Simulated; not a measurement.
# A defect in a wire: zigzag graphene nanoribbon (N = 4, H edges), N in place of one C, part 2 of 2

Wanted: the relaxed defect and the transmission past it, beside the channels of the perfect wire.

DFT PBE, plane waves, PAW; relaxation of a wire's period (the session's first sound run).

So far, conductance of the lead as this run defines it (G₀): step 3 (the wire at its relaxed period) 1.00.

### 5. Transmission between the leads

This step: DFT PBE, plane waves, PAW; transmission of a junction in a wire.

The cell is now read as a scatterer between two semi-infinite leads, named by two sites one period apart. The scattering states in its self-consistent potential are matched to the leads' states at each energy. One point across is taken, as for a wire in vacuum.

Input file input.yaml:

```yaml
crystal:
  lattice:
    - [16.24, 0.0, 0.0]
    - [0.0, 7.0, 0.0]
    - [0.0, 0.0, 22.1619200074]
  atoms:
    - { symbol: H, position: [0.21414059, 0.5, 0.0] }
    - { symbol: C, position: [0.281389749, 0.5, 0.0], spin: 0.13 }
    - { symbol: C, position: [0.455769519, 0.5, 0.0] }
    - { symbol: C, position: [0.544230481, 0.5, 0.0] }
    - { symbol: C, position: [0.718610251, 0.5, 0.0], spin: 0.13 }
    - { symbol: H, position: [0.78585941, 0.5, 0.0] }
    - { symbol: C, position: [0.323314942, 0.5, 0.055555556] }
    - { symbol: C, position: [0.412337968, 0.5, 0.055555556] }
    - { symbol: C, position: [0.587662032, 0.5, 0.055555556] }
    - { symbol: C, position: [0.676685058, 0.5, 0.055555556] }
    - { symbol: H, position: [0.21414059, 0.5, 0.111111111] }
    - { symbol: C, position: [0.281389749, 0.5, 0.111111111], spin: 0.13 }
    - { symbol: C, position: [0.455769519, 0.5, 0.111111111] }
    - { symbol: C, position: [0.544230481, 0.5, 0.111111111] }
    - { symbol: C, position: [0.718610251, 0.5, 0.111111111], spin: 0.13 }
    - { symbol: H, position: [0.78585941, 0.5, 0.111111111] }
    - { symbol: C, position: [0.323314942, 0.5, 0.166666667] }
    - { symbol: C, position: [0.412337968, 0.5, 0.166666667] }
    - { symbol: C, position: [0.587662032, 0.5, 0.166666667] }
    - { symbol: C, position: [0.676685058, 0.5, 0.166666667] }
    - { symbol: H, position: [0.21414059, 0.5, 0.222222222] }
    - { symbol: C, position: [0.281389749, 0.5, 0.222222222], spin: 0.13 }
    - { symbol: C, position: [0.455769519, 0.5, 0.222222222] }
    - { symbol: C, position: [0.544230481, 0.5, 0.222222222] }
    - { symbol: C, position: [0.718610251, 0.5, 0.222222222], spin: 0.13 }
    - { symbol: H, position: [0.78585941, 0.5, 0.222222222] }
    - { symbol: C, position: [0.323314942, 0.5, 0.277777778] }
    - { symbol: C, position: [0.412337968, 0.5, 0.277777778] }
    - { symbol: C, position: [0.587662032, 0.5, 0.277777778] }
    - { symbol: C, position: [0.676685058, 0.5, 0.277777778] }
    - { symbol: H, position: [0.2145724317, 0.5, 0.3337400968] }
    - { symbol: C, position: [0.2818111681, 0.5, 0.3334661386], spin: 0.12 }
    - { symbol: C, position: [0.4559397829, 0.5, 0.3333068205] }
    - { symbol: C, position: [0.544025865, 0.5, 0.3334564319] }
    - { symbol: C, position: [0.7183921631, 0.5, 0.3337297293], spin: -0.07 }
    - { symbol: H, position: [0.785615402, 0.5, 0.3340001392] }
    - { symbol: C, position: [0.323906468, 0.5, 0.3889928344] }
    - { symbol: C, position: [0.4129513083, 0.5, 0.3889711225], spin: 0.06 }
    - { symbol: C, position: [0.587490896, 0.5, 0.3895033693] }
    - { symbol: C, position: [0.6764562485, 0.5, 0.3888130776] }
    - { symbol: H, position: [0.214725516, 0.5, 0.4443357928] }
    - { symbol: C, position: [0.2819567984, 0.5, 0.4444030934], spin: 0.12 }
    - { symbol: C, position: [0.4561982095, 0.5, 0.4447182753] }
    - { symbol: C, position: [0.5442853898, 0.5, 0.4447168015] }
    - { symbol: C, position: [0.7161190803, 0.5, 0.4450583908], spin: -0.09 }
    - { symbol: H, position: [0.7831584131, 0.5, 0.4470397145] }
    - { symbol: C, position: [0.323636097, 0.5, 0.5000467446] }
    - { symbol: C, position: [0.4123916202, 0.5, 0.5000614397], spin: 0.07 }
    - { symbol: "N", position: [0.5865446411, 0.5, 0.5001012485] }
    - { symbol: C, position: [0.6741609265, 0.5, 0.5001169637] }
    - { symbol: H, position: [0.2145638355, 0.5, 0.5555897693] }
    - { symbol: C, position: [0.2817949668, 0.5, 0.5556378975], spin: 0.12 }
    - { symbol: C, position: [0.4561618865, 0.5, 0.555418316] }
    - { symbol: C, position: [0.5443156138, 0.5, 0.5554849701] }
    - { symbol: C, position: [0.7162402548, 0.5, 0.5551640292], spin: -0.09 }
    - { symbol: H, position: [0.7832768438, 0.5, 0.5530854864] }
    - { symbol: C, position: [0.3235802639, 0.5, 0.6111095832] }
    - { symbol: C, position: [0.4127195599, 0.5, 0.6110976077], spin: 0.06 }
    - { symbol: C, position: [0.5876938305, 0.5, 0.6106606036] }
    - { symbol: C, position: [0.6767108234, 0.5, 0.6114479623] }
    - { symbol: H, position: [0.21414059, 0.5, 0.666666667] }
    - { symbol: C, position: [0.281389749, 0.5, 0.666666667], spin: 0.13 }
    - { symbol: C, position: [0.455769519, 0.5, 0.666666667] }
    - { symbol: C, position: [0.544230481, 0.5, 0.666666667] }
    - { symbol: C, position: [0.718610251, 0.5, 0.666666667], spin: 0.13 }
    - { symbol: H, position: [0.78585941, 0.5, 0.666666667] }
    - { symbol: C, position: [0.323314942, 0.5, 0.722222222] }
    - { symbol: C, position: [0.412337968, 0.5, 0.722222222] }
    - { symbol: C, position: [0.587662032, 0.5, 0.722222222] }
    - { symbol: C, position: [0.676685058, 0.5, 0.722222222] }
    - { symbol: H, position: [0.21414059, 0.5, 0.777777778] }
    - { symbol: C, position: [0.281389749, 0.5, 0.777777778], spin: 0.13 }
    - { symbol: C, position: [0.455769519, 0.5, 0.777777778] }
    - { symbol: C, position: [0.544230481, 0.5, 0.777777778] }
    - { symbol: C, position: [0.718610251, 0.5, 0.777777778], spin: 0.13 }
    - { symbol: H, position: [0.78585941, 0.5, 0.777777778] }
    - { symbol: C, position: [0.323314942, 0.5, 0.833333333] }
    - { symbol: C, position: [0.412337968, 0.5, 0.833333333] }
    - { symbol: C, position: [0.587662032, 0.5, 0.833333333] }
    - { symbol: C, position: [0.676685058, 0.5, 0.833333333] }
    - { symbol: H, position: [0.21414059, 0.5, 0.888888889] }
    - { symbol: C, position: [0.281389749, 0.5, 0.888888889], spin: 0.13 }
    - { symbol: C, position: [0.455769519, 0.5, 0.888888889] }
    - { symbol: C, position: [0.544230481, 0.5, 0.888888889] }
    - { symbol: C, position: [0.718610251, 0.5, 0.888888889], spin: 0.13 }
    - { symbol: H, position: [0.78585941, 0.5, 0.888888889] }
    - { symbol: C, position: [0.323314942, 0.5, 0.944444444] }
    - { symbol: C, position: [0.412337968, 0.5, 0.944444444] }
    - { symbol: C, position: [0.587662032, 0.5, 0.944444444] }
    - { symbol: C, position: [0.676685058, 0.5, 0.944444444] }
magnetization:
  spin_polarized: true
kpoints:
  mp_grid: { grid: [1, 1, 4] }
scf:
  occupations: { method: fermi_dirac, width: 0.05 }
hamiltonian:
  xc: pbe
output:
  transmission:
    e_range: [-1.5, 1.5]
    de: 0.035
    kmesh: [1, 1]
    reduced_basis: true
    leads: [[81, 1]]
  dos: { projected: true, e_range: [-4, 3] }
  write_potential: true
  write_density: true
  volumetric_format: npy
  elf: true
```

Run with:

```bash
dft run input.yaml --threads 16 --pin off --max-ram 61440MiB --backend cuda --events-out ev --progress --plain --runs-dir out
```

It took 1.9 min on 1 × NVIDIA GB200 with 16 threads of Arm Neoverse V2, shared host; peak memory 13 GiB; 17 min of CPU time.

Numbers from this step:

```
energy at zero smearing                                       : -18482.4133 eV
total moment                                                  : 2.902 μB
absolute moment                                               : 4.191 μB
transmission at the energy nearest the Fermi level, spin up   : 0.8229
transmission at the energy nearest the Fermi level, spin down : 0.03683
step of the lead's Hamiltonian                                : 33 meV
conductance of the junction                                   : 0.3557 G₀
```

The transmission by energy, zero at the Fermi level:

```
energy (eV)  spin up  spin down
      -1.50    0.949      0.953
      -1.40    0.947      0.951
      -1.29    0.945      0.949
      -1.19    0.942      0.947
      -1.08    0.940      0.945
      -0.97    0.937      0.942
      -0.87    0.934      0.939
      -0.77    0.932      0.934
      -0.69    0.932      0.930
      -0.59    0.935      0.923
      -0.48    0.955      0.911
      -0.38     1.76      0.892
      -0.34     1.97      0.883
      -0.28     1.64      0.857
      -0.17        0      0.777
      -0.07        0      0.517
       0.01    0.823     0.0368
       0.04    0.867       0.13
       0.14    0.862      0.791
       0.25    0.857      0.896
       0.35    0.848      0.878
       0.46    0.837      0.856
       0.56    0.822      0.834
       0.67    0.802      0.811
       0.74    0.787      0.795
       0.84    0.759      0.767
       0.95    0.723      0.735
       1.05    0.678      0.697
       1.16    0.622       0.65
       1.26    0.549      0.591
       1.37    0.455      0.515
       1.48    0.336      0.414
```

Open channels of the lead against energy, zero at the Fermi level:

```
energy (eV)  spin up  spin down
      -1.50        1          1
      -1.43        1          1
      -1.32        1          1
      -1.25        1          1
      -1.19        1          1
      -1.11        1          1
      -1.01        1          1
      -0.94        1          1
      -0.87        1          1
      -0.77        1          1
      -0.69        1          1
      -0.62        1          1
      -0.52        1          1
      -0.45        1          1
      -0.38        2          1
      -0.31        2          1
      -0.20        0          1
      -0.14        0          1
      -0.07        0          1
       0.01        1          1
       0.04        1          1
       0.11        1          2
       0.18        1          0
       0.28        1          1
       0.35        1          1
       0.42        1          1
       0.49        1          1
       0.60        1          1
       0.67        1          1
       0.74        1          1
       0.84        1          1
       0.92        1          1
       0.98        1          1
       1.09        1          1
       1.16        1          1
       1.23        1          1
       1.30        1          1
       1.41        1          1
       1.48        1          1
```

By hand: the program gives 2.4241 × 10^13 S/m² over the cell's cross-section of 113.68 Å² = 1.137 × 10^-18 m², so one cell conducts 2.756 × 10^-5 S. Divided by G0 = 2e²/h = 7.748 × 10^-5 S this is 0.356 G0, a resistance of 36.3 kΩ.

The conductance is 0.356 G₀, with 1 spin-up and 1 spin-down channels open in the lead; the transmission at the nearest energy alone would give 0.430 G₀, so T(E) varies within the thermal window. The lead's Hamiltonian steps by 33.0 meV, which the program calls too much for a lead. The largest term of the program's error estimate is 339 %, from the steps of its leads' Hamiltonians or their offsets.

### 6. Results

```yaml
conductance_of_the_perfect_wire: 1.00 G₀
conductance_n_in_place_of_one_c: 0.356 G₀ (one error term of 339 %, so a rough value at best)
```

**Reading.** Summed over the computed window, 80 % of the lead's open channels pass the defect; the conductance at 300 K is 0.356 G₀. With N in place of one C, 37 % of the conductance of that run's own lead (0.952 G₀) is left. A plain interpolation of the computed T(E) gives 0.421 G₀ for that run; the program's 0.356 G₀ comes from its own average, which also places band edges between the computed energies. Transport is coherent and elastic here: the atoms are frozen, so scattering by vibrations plays no part. In the perfect wire the moments were started parallel, and no opposed start was run; on zigzag edges the opposed order usually lies lower and opens a gap, so this is probably not the ground state. No search over magnetic orders was made; another may lie lower. In 1 run the program finds the step of the lead's Hamiltonian too large, so longer leads may change the transmission. One term of the program's error estimate for a conductance, of a junction or of the perfect wire, reaches 339 % in this session.

[Logs are printed without paths, hosts, clocks, repeated set-up lines and the standing remarks that a program may print on its own settings, such as how far it seeks lower states.]

[Hosts, paths, dates, database ids (printed as entryN), source tags and the programs' standing remarks are cut or masked in the printed files.]
